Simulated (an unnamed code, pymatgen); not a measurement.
## An unknown phase: cell and symmetry from its lines

A single-phase powder gives the lines below with Cu Kα1 X-rays, λ = 1.54056 Å. It contains Rh, Al and Mg.

Simulated with pymatgen: kinematic powder X-ray diffraction, neutral independent atoms without anomalous dispersion, Lorentz-polarisation factor of an unpolarised beam without monochromator; no thermal factor. Listed are the 25 strongest lines between 10° and 120°, the first 20.

```tsv
2θ (°)	d (Å)	I
18.571	4.7737	59.3
23.966	3.7100	51.1
30.491	2.9294	32.3
37.654	2.3869	83.0
40.750	2.2124	45.5
45.130	2.0073	100.0
49.070	1.8550	20.1
50.544	1.8043	8.1
52.910	1.7290	7.0
56.683	1.6226	10.8
63.458	1.4647	34.7
63.568	1.4624	11.9
67.968	1.3781	22.2
73.104	1.2934	5.3
73.207	1.2918	12.9
76.300	1.2470	4.3
80.396	1.1934	8.7
85.376	1.1361	15.6
86.110	1.1283	5.0
88.265	1.1062	22.1
```

**Task.** Index the lines, give the cell and say what the absences tell of the space group.

The lines index on hexagonal axes, where 1/d² = 4(h² + hk + k²)/(3a²) + l²/c². Least squares over the listed lines gives 4/(3a²) = 0.043882 and 1/c² = 0.072653 Å⁻².

| 2θ (°) | 1/d² obs | hkl | 1/d² calc |
| --- | --- | --- | --- |
| 18.571 | 0.04388 | 100 | 0.04388 |
| 23.966 | 0.07265 | 001 | 0.07265 |
| 30.491 | 0.11654 | 101 | 0.11653 |
| 37.654 | 0.17552 | 200 | 0.17553 |
| 40.750 | 0.20430 | 111 | 0.20430 |
| 45.130 | 0.24817 | 201 | 0.24818 |
| 49.070 | 0.29062 | 002 | 0.29061 |
| 50.544 | 0.30718 | 210 | 0.30717 |
| 52.910 | 0.33449 | 102 | 0.33449 |
| 56.683 | 0.37983 | 211 | 0.37982 |
| 63.458 | 0.46614 | 202 | 0.46614 |
| 63.568 | 0.46758 | 301 | 0.46759 |
| 67.968 | 0.52658 | 220 | 0.52658 |
| 73.104 | 0.59778 | 212 | 0.59778 |
| 73.207 | 0.59923 | 221 | 0.59923 |
| 76.300 | 0.64312 | 311 | 0.64311 |
| 80.396 | 0.70211 | 400 | 0.70211 |
| 85.376 | 0.77476 | 401 | 0.77476 |
| 86.110 | 0.78553 | 113 | 0.78552 |
| 88.265 | 0.81719 | 222 | 0.81719 |

Cell: a = 5.5122 Å, c = 3.7100 Å; volume 97.6 Å³.

In the true structure no condition holds for general hkl: the lattice is primitive. The space group sets no further condition on zones or rows. Absences alone leave P3, P-3, P312, P321, P3m1, P31m, P-31m, P-3m1, P6, P-6, P6/m, P622, P6mm, P-6m2, P-62m and P6/mmm; intensities must choose among them.

The lines alone don't give the cell's content. In the model, 1 formula unit of MgAl2Rh3 fills the cell, 16.3 Å³ a site, density 6.58 g/cm³.

The pattern was computed from this structure, MgAl2Rh3, P6/mmm (no. 191):

```csv
site,atom,x,y,z
3g,Rh,0,1/2,1/2
2c,Al,2/3,1/3,0
1a,Mg,0,0,0
```

A made-up structure: cell and coordinates come from a r2SCAN relaxation of a made-up starting structure.

Measured cost of the runs behind these results (MgAl2Rh3), all on 4 threads of Arm Neoverse V1, shared host:

| program | run | level | atoms | k-mesh | cutoff | wall time |
| --- | --- | --- | --- | --- | --- | --- |
| pymatgen | X-ray powder pattern | – | – | – | – | 1.5 s |
| unnamed code | cell relaxation | r2SCAN | 6 | 6×6×9 | 500 eV | 60 s |

[Logs are printed without paths, hosts, clocks, repeated set-up lines and the standing remarks that a program may print on its own settings, such as how far it seeks lower states.]

[A formula made up here can match a known compound.]
